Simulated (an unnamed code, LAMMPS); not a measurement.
# Which site? a vacancy of Zn in amorphous Zn13Cd21Se12S22 (68 atoms), part 2 of 3

Aim: make a vacancy of Zn at several sites of amorphous Zn13Cd21Se12S22 (68 atoms), relax each, and compare their energies.

unnamed code; Kohn-Sham DFT, PBE, PAW (set soft_1, large core), plane waves.

The cell: 13 Zn, 21 Cd, 12 Se and 22 S. The quench rate of 100 K/ps is many orders above laboratory rates. The network of bonds at the start is that of the classical potential that made the cell. Sampling is at Γ alone, for a cell whose shortest periodic width is 12 Å.

So far. Step 2 (Single point at the start): The r.m.s. force at the start is 0.45 eV/Å. Step 3 (Relaxation): The relaxation converged after 30 steps, 9.79 eV below its start, with a largest force component of 0.040 eV/Å.

## Step 4: Single point at the relaxed geometry

One more single point at the end of the walk gives the fuller output and checks the residual forces.

The input, input.yaml:

```yaml
crystal:
  lattice:
    - [11.9802, 0.0, 0.0]
    - [0.0, 11.9802, 0.0]
    - [0.0, 0.0, 11.9802]
  atoms:
    - { symbol: Zn, position: [0.04092, 0.09623, 0.56002] }
    - { symbol: Zn, position: [0.83776, 0.34842, 0.59031] }
    - { symbol: Zn, position: [0.13065, 0.94271, 0.78682] }
    - { symbol: Zn, position: [0.08013, 0.6182, 0.82516] }
    - { symbol: Zn, position: [1.0e-05, 0.55716, 0.17024] }
    - { symbol: Zn, position: [0.32508, 0.10246, 0.89445] }
    [... 56 atom lines left out ...]
    - { symbol: S, position: [0.17912, 0.00473, 0.46695] }
    - { symbol: S, position: [0.98422, 0.36929, 0.72833] }
    - { symbol: S, position: [0.95737, 0.9758, 0.20545] }
    - { symbol: S, position: [0.99367, 0.06575, 0.73997] }
    - { symbol: S, position: [0.31914, 0.94603, 0.77121] }
    - { symbol: S, position: [0.74334, 0.01214, 0.9532] }
kpoints:
  mp_grid: { grid: [1, 1, 1] }
hamiltonian:
  xc: pbe
  pseudopotentials: { kind: paw, core: large, paw: { folder: soft_1 } }
scf:
  occupations: { method: fermi_dirac, width: 0.05 }
output:
  forces: true
  stress: true
  populations: intrinsic
  dos:
    method: { smearing: { sigma: 0.1 } }
    de: 0.1
    projected: { site_lists: { Cd: [Cd], S: [S], Se: [Se], Zn: [Zn] } }
  eigenvalues: true
  write_density: true
  write_potential: true
  volumetric_format: npy
  elf: true
```

Command:

```sh
dft run input.yaml --threads 4 --pin off --max-ram 8192MiB --backend cpu --events-out ev --progress --plain --runs-dir out
```

Numbers of over 12 decimals in the logs are rounded to 6 here.

Output:

```text
[...]
Crystal: 68 atoms, lattice volume = 1719.461 Å³
Basis set: ecut = 420 eV, 33401 PW (Γ), exchange–correlation on 162×162×162 points (8 copies of the dense FFT grid, shifted against one another)
Bands: 468, of which v1, the nominal top of the filled ones, is band 390 counted from 1 (389 counted from 0)
Symmetry: 1 space group operations
[...]
k-points: 1
[...]
SCF iter   1: F=—  HF=-267314.061495 eV  |F-HF|=—  |Δ(HF+E_count)|=         —  Δρ=3.18e-2  dr2=3.42e1  ethr=3.10e-3  ⟨swp⟩=8.0  Hψ=2159  notcnv=0  defer=51
[...]
SCF iter  13: F=-267306.519988 eV  HF=-267306.519988 eV  |F-HF|=1.03e-7  |Δ(HF+E_count)|=   4.56e-8  Δρ=2.07e-6  dr2=9.11e-8  ethr=1.28e-11  ⟨swp⟩=21.0  Hψ=4707  notcnv=0
SCF 1 converged in 13 iterations: F = -267306.519988 eV  dr2 = 9.11e-8
[...]
SCF converged after 13 iterations
Free energy (F): -267306.519988 eV
[...]
Internal energy: -267306.519924 eV  (E = F + TS)
E sigma→0 (E₀):  -267306.519956 eV
Entropy (-TS):   -0.000064 eV (-0.001 meV/atom)
Fermi energy:    6.834844 eV
[...]
--- Forces (eV/Å), atoms counted from 1 ---
  atom   1  Zn    -0.00443639    -0.01227591    -0.00501496
  atom   2  Zn     0.01211157    -0.00023835     0.00572662
  atom   3  Zn     0.00960292     0.00051373     0.00108550
  atom   4  Zn     0.00607161    -0.00514993     0.00830086
  atom   5  Zn     0.00023518    -0.00355640     0.00652022
  atom   6  Zn    -0.00373366     0.01122187     0.00085402
  atom   7  Zn     0.00418266     0.00273517     0.00104449
  atom   8  Zn     0.01304592     0.01612521     0.00368118
  atom   9  Zn    -0.00314058    -0.00486028    -0.02467731
  atom  10  Zn    -0.00685172     0.00545123    -0.00097866
  atom  11  Zn     0.00670443     0.01175605    -0.00957616
  atom  12  Zn    -0.00444001    -0.00126963     0.00853443
  atom  13  Zn    -0.00173757     0.00822319    -0.00301109
  atom  14  Cd     0.00141454     0.00679469     0.00452415
[...]
atom  67  S      0.00023298    -0.01661825    -0.00523102
  atom  68  S     -0.01271056     0.00262276    -0.00484546
  max |Σ_I F_I| component: 3.64e-5 eV/Å
--- Stress (GPa, compression-positive) ---
        0.872526       0.501021       0.157766
        0.501021       0.323078       0.387681
        0.157766       0.387681       0.728645
  P = ⅓ Tr σ = 0.6414 GPa (6.414 kbar)
--- Band table (eV) ---
[...]
--- intrinsic populations: 68 sites ---
  site symbol       q [e]
     0     Zn     10.7714
     1     Zn     10.7613
     2     Zn     10.7758
[...]
67      S      7.1195
  spilling = -0.000000 (of n_electrons = 780.000000)
```

Run time: 28 s. Hardware: 4 threads of Intel Xeon Platinum 8488C (Sapphire Rapids), shared host; peak memory 2.6 GiB; 1.7 min of CPU time.

The run gave:

- free energy: -267306.5200 eV
- free energy per atom: -3930.9782 eV/atom
- SCF cycles: 13
- pressure: 0.6414 GPa
- r.m.s. force component: 0.00912 eV/Å
- longest force: 0.04615 eV/Å
- Fermi energy: 6.835 eV
- gap (highest filled to lowest empty level): 1.073 eV

## Step 5: Vacancy of Zn, site Zn12

The site has 2 bonded neighbours (S2) at 2.36 Å on average, by cutoffs that count no bonds between two metal atoms or like ions. The change is made in the relaxed cell and the atoms are relaxed again.

input.yaml, the sections that differ from step 4:

```yaml
crystal:
  lattice:
    - [11.9802, 0.0, 0.0]
    - [0.0, 11.9802, 0.0]
    - [0.0, 0.0, 11.9802]
  atoms:
    [... atom lines 1 to 8 left out ...]
    - { symbol: Zn, position: [0.89971, 0.41576, 0.03573] }
    - { symbol: Zn, position: [0.6407, 0.55821, 0.83795] }
    - { symbol: Zn, position: [0.72303, 0.80705, 0.62074] }
    - { symbol: Zn, position: [0.65479, 0.57914, 0.42185] }
    - { symbol: Cd, position: [0.31819, 0.49175, 0.26569] }
    - { symbol: Cd, position: [0.60254, 0.33624, 0.20494] }
    - { symbol: Cd, position: [0.52394, 0.31026, 0.57389] }
    [... atom lines 16 to 67 left out ...]
output:
  forces: true
  eigenvalues: true
relax:
  f_tol: 0.05
  max_steps: 90
# kpoints, hamiltonian, scf: as in step 4
```

Output:

```text
[...]
Crystal: 67 atoms, lattice volume = 1719.461 Å³
Basis set: ecut = 420 eV, 33401 PW (Γ), exchange–correlation on 162×162×162 points (8 copies of the dense FFT grid, shifted against one another)
Bands: 461, of which v1, the nominal top of the filled ones, is band 384 counted from 1 (383 counted from 0)
Symmetry: 1 space group operations
[...]
k-points: 1
[...]
SCF iter   1: F=—  HF=-263994.045018 eV  |F-HF|=—  |Δ(HF+E_count)|=         —  Δρ=3.20e-2  dr2=3.57e1  ethr=3.10e-3  ⟨swp⟩=7.0  Hψ=1965  notcnv=0  defer=54
[...]
SCF iter   9: F=—  HF=-263986.654463 eV  |F-HF|=—  |Δ(HF+E_count)|=   1.21e-4  Δρ=7.43e-5  dr2=1.74e-4  ethr=2.17e-7  ⟨swp⟩=2.0  Hψ=553  notcnv=0  defer=68
SCF iter  10: F=-263986.654471 eV  HF=-263986.654472 eV  |F-HF|=7.55e-7  |Δ(HF+E_count)|=   8.73e-6  Δρ=3.61e-5  dr2=2.30e-5  ethr=8.14e-9  ⟨swp⟩=14.0  Hψ=3384  notcnv=0
SCF 1 converged in 10 iterations: F = -263986.654471 eV  dr2 = 2.30e-5
[...]
relax step   1: F+E_penalty+E_count = -263986.65447090 eV  Δ(F+E_penalty+E_count) = +0.000e0 eV  max|allowed force component| = 1.130e0 eV/Å  Δτ_max = 0.0000 Å  (10 SCF iters, dr2 threshold 6.25e-5 eV, accepted)
[...]
relax step   2: F+E_penalty+E_count = -263987.24739658 eV  Δ(F+E_penalty+E_count) = -5.929e-1 eV  max|allowed force component| = 8.619e-1 eV/Å  Δτ_max = 0.1949 Å  (6 SCF iters, dr2 threshold 7.99e-5 eV, accepted)
[...]
relax step   3: F+E_penalty+E_count = -263987.53780851 eV  Δ(F+E_penalty+E_count) = -2.904e-1 eV  max|allowed force component| = 3.260e-1 eV/Å  Δτ_max = 0.1946 Å  (6 SCF iters, dr2 threshold 4.64e-5 eV, accepted)
relax step   4: F+E_penalty+E_count = -263987.61177850 eV  Δ(F+E_penalty+E_count) = -7.397e-2 eV  max|allowed force component| = 1.469e-1 eV/Å  Δτ_max = 0.2000 Å  (8 SCF iters, dr2 threshold 1.52e-5 eV, accepted)
relax step   5: F+E_penalty+E_count = -263987.64782200 eV  Δ(F+E_penalty+E_count) = -3.604e-2 eV  max|allowed force component| = 8.276e-2 eV/Å  Δτ_max = 0.0672 Å  (7 SCF iters, dr2 threshold 3.09e-6 eV, accepted)
relax step   6: F+E_penalty+E_count = -263987.67019646 eV  Δ(F+E_penalty+E_count) = -2.237e-2 eV  max|allowed force component| = 1.044e-1 eV/Å  Δτ_max = 0.2000 Å  (10 SCF iters, accepted)
relax step   7: F+E_penalty+E_count = -263987.68267857 eV  Δ(F+E_penalty+E_count) = -1.248e-2 eV  max|allowed force component| = 5.025e-2 eV/Å  Δτ_max = 0.0699 Å  (6 SCF iters, dr2 threshold 3.46e-6 eV, accepted)
relax step   8: F+E_penalty+E_count = -263987.67180697 eV  Δ(F+E_penalty+E_count) = +1.087e-2 eV  max|allowed force component| = 1.198e-1 eV/Å  Δτ_max = 0.1823 Å  (10 SCF iters, rejected (line search))
[...]
relax step   9: F+E_penalty+E_count = -263987.69611001 eV  Δ(F+E_penalty+E_count) = -1.343e-2 eV  max|allowed force component| = 2.372e-2 eV/Å  Δτ_max = 0.0912 Å  (10 SCF iters, accepted)
SCF converged after 10 iterations
Free energy (F): -263987.696110 eV
[...]
Internal energy: -263987.695842 eV  (E = F + TS)
E sigma→0 (E₀):  -263987.695976 eV
Entropy (-TS):   -0.000268 eV (-0.004 meV/atom)
Fermi energy:    6.591474 eV
[...]
Σ components = -263987.696110   (vs F -263987.696110, Δ=0.00e0)
--- Forces (eV/Å), atoms counted from 1 ---
  atom   1  Zn     0.00479021     0.00013440     0.00471619
  atom   2  Zn    -0.00427271     0.00206693    -0.00418098
  atom   3  Zn    -0.00224515    -0.00739897    -0.00222313
  atom   4  Zn    -0.00319738    -0.00913136     0.00248044
[...]
atom  67  S     -0.01051874    -0.00222387     0.00119225
  max |Σ_I F_I| component: 2.44e-5 eV/Å
--- Band table (eV) ---
[...]
--- Relaxed structure (9 steps of the walk, 8 accepted, 0 SCFs on fresh bases) ---
  F+E_penalty+E_count = -263987.69611001 eV   max|allowed force component| = 2.372e-2 eV/Å
  atoms:
    - { symbol: Zn, position: [0.044465, 0.095090, 0.553341] }
    - { symbol: Zn, position: [0.837636, 0.358728, 0.591905] }
    - { symbol: Zn, position: [0.141796, 0.938407, 0.760146] }
    - { symbol: Zn, position: [0.079658, 0.621168, 0.829762] }
[...]
- { symbol: S, position: [0.746310, 0.00671783, 0.950954] }
```

Wall time 2.5 min (4 threads); peak memory 2.6 GiB.

The relaxation converged after 9 steps, 1.04 eV below its start, with a largest force component of 0.024 eV/Å.

The surroundings of the place of the removed atom, after relaxation: 10 atoms, nearest first, with positions taken from that point. Atoms keep their numbers of the cell before the removal, where the removed atom was number 12.

```tsv
atom	x	y	z	distance (Å)	bonds
S63	-1.47	0.97	-1.02	2.03	3
S67	0.28	0.36	2.21	2.26	3
Zn3	-1.98	0.37	2.24	3.01	3
Cd31	2.54	-0.29	-1.80	3.13	3
Cd34	0.78	-3.02	0.88	3.24	3
S50	2.80	-2.23	-0.30	3.60	4
Cd28	-0.18	2.96	-2.05	3.60	4
Cd30	-2.66	-0.43	-2.65	3.77	4
S58	0.35	3.80	0.32	3.83	3
Zn1	-3.14	2.25	-0.24	3.87	3
```

The column of bonds counts only the pairs S-S within 2.37 Å, S-Cd within 2.93 Å, S-Se within 2.54 Å, S-Zn within 2.88 Å, Cd-Se within 3.33 Å, Se-Se within 2.71 Å, Se-Zn within 3.18 Å; other neighbours, such as metal atoms beside each other in a compound, aren't counted, and periodic images can show an atom twice.

The largest move is 0.71 Å, by Cd34.

## Step 6: Vacancy of Zn, site Zn7

The site has 4 bonded neighbours (S4) at 2.37 Å on average. 

Input and log are left out; they have the form of those shown for this kind of step.

The job ended after 6.8 min (4 threads of Intel Xeon Platinum 8488C (Sapphire Rapids), shared host; peak memory 2.6 GiB).

The relaxation converged after 23 steps, 2.11 eV below its start, with a largest force component of 0.023 eV/Å.

## Step 7: Vacancy of Zn, site Zn8

The site has 4 bonded neighbours (S4) at 2.32 Å on average. 

Input and log are left out; they have the form of those shown for this kind of step.

It took 6.1 min on 4 threads of Intel Xeon Platinum 8488C (Sapphire Rapids), shared host; peak memory 2.6 GiB.

The relaxation converged after 21 steps, 2.53 eV below its start, with a largest force component of 0.038 eV/Å.

The surroundings of the place of the removed atom, after relaxation: 10 atoms, nearest first, with positions taken from that point. Atoms keep their numbers of the cell before the removal, where the removed atom was number 8.

```tsv
atom	x	y	z	distance (Å)	bonds
S66	-0.41	-1.40	-0.91	1.72	3
S64	-0.63	1.58	-1.33	2.16	3
S52	2.42	1.01	0.59	2.69	4
S48	-1.15	0.72	2.81	3.12	4
Cd18	1.90	1.80	-1.87	3.22	4
Cd23	1.45	0.24	2.90	3.25	4
Zn3	1.03	-3.08	-0.55	3.30	3
Zn9	-2.06	2.22	1.33	3.31	3
Zn1	0.17	-1.51	-3.04	3.39	3
Cd21	-3.11	-1.42	-0.92	3.54	4
```

The column of bonds counts only the pairs S-S within 2.37 Å, S-Cd within 3.18 Å, S-Se within 2.54 Å, S-Zn within 2.68 Å, Cd-Se within 3.18 Å, Se-Se within 2.71 Å, Se-Zn within 3.02 Å; other neighbours, such as metal atoms beside each other in a compound, aren't counted, and periodic images can show an atom twice.

The largest move is 1.58 Å, by Cd15.

## Step 8: Vacancy of Zn, site Zn5

The site has 3 bonded neighbours (Se2S) at 2.55 Å on average. 

Input and log are left out; they have the form of those shown for this kind of step.

It took 5.8 min on 4 threads of Intel Xeon Platinum 8488C (Sapphire Rapids), shared host; peak memory 2.6 GiB; 22 min of CPU time.

The relaxation converged after 21 steps, 1.67 eV below its start, with a largest force component of 0.012 eV/Å.

The surroundings of the place of the removed atom, after relaxation: 14 atoms, nearest first, with positions taken from that point. Atoms keep their numbers of the cell before the removal, where the removed atom was number 5.

```tsv
atom	x	y	z	distance (Å)	bonds
S47	-1.22	1.64	-0.81	2.20	4
Se38	1.95	-0.06	-1.84	2.69	3
Se36	2.16	1.52	2.16	3.42	4
Zn9	-1.62	-1.67	-2.52	3.43	3
Cd19	-0.78	-2.87	1.86	3.50	4
Se42	1.95	-2.82	1.40	3.70	4
S62	2.90	1.93	-1.42	3.76	4
Cd17	-1.96	2.94	1.29	3.76	4
Cd26	0.85	3.54	-1.28	3.86	5
Cd25	0.10	0.70	3.82	3.88	4
Cd14	3.67	-0.70	1.09	3.89	3
S55	-1.89	-0.92	3.32	3.93	4
Cd22	-3.70	1.19	-0.85	3.98	4
S48	-0.46	-3.54	-1.82	4.00	4
```

The column of bonds counts only the pairs S-S within 2.37 Å, S-Cd within 3.08 Å, S-Se within 2.54 Å, S-Zn within 2.88 Å, Cd-Se within 3.09 Å, Se-Se within 2.71 Å, Se-Zn within 3.02 Å; other neighbours, such as metal atoms beside each other in a compound, aren't counted, and periodic images can show an atom twice.

The largest move is 1.09 Å, by Cd34.

(Continued in part 3 of 3.)

[Logs are printed without paths, hosts, clocks, repeated set-up lines and the standing remarks that a program may print on its own settings, such as how far it seeks lower states.]

[Hosts, paths, dates, database ids (printed as entryN), source tags and the programs' standing remarks are cut or masked in the printed files.]
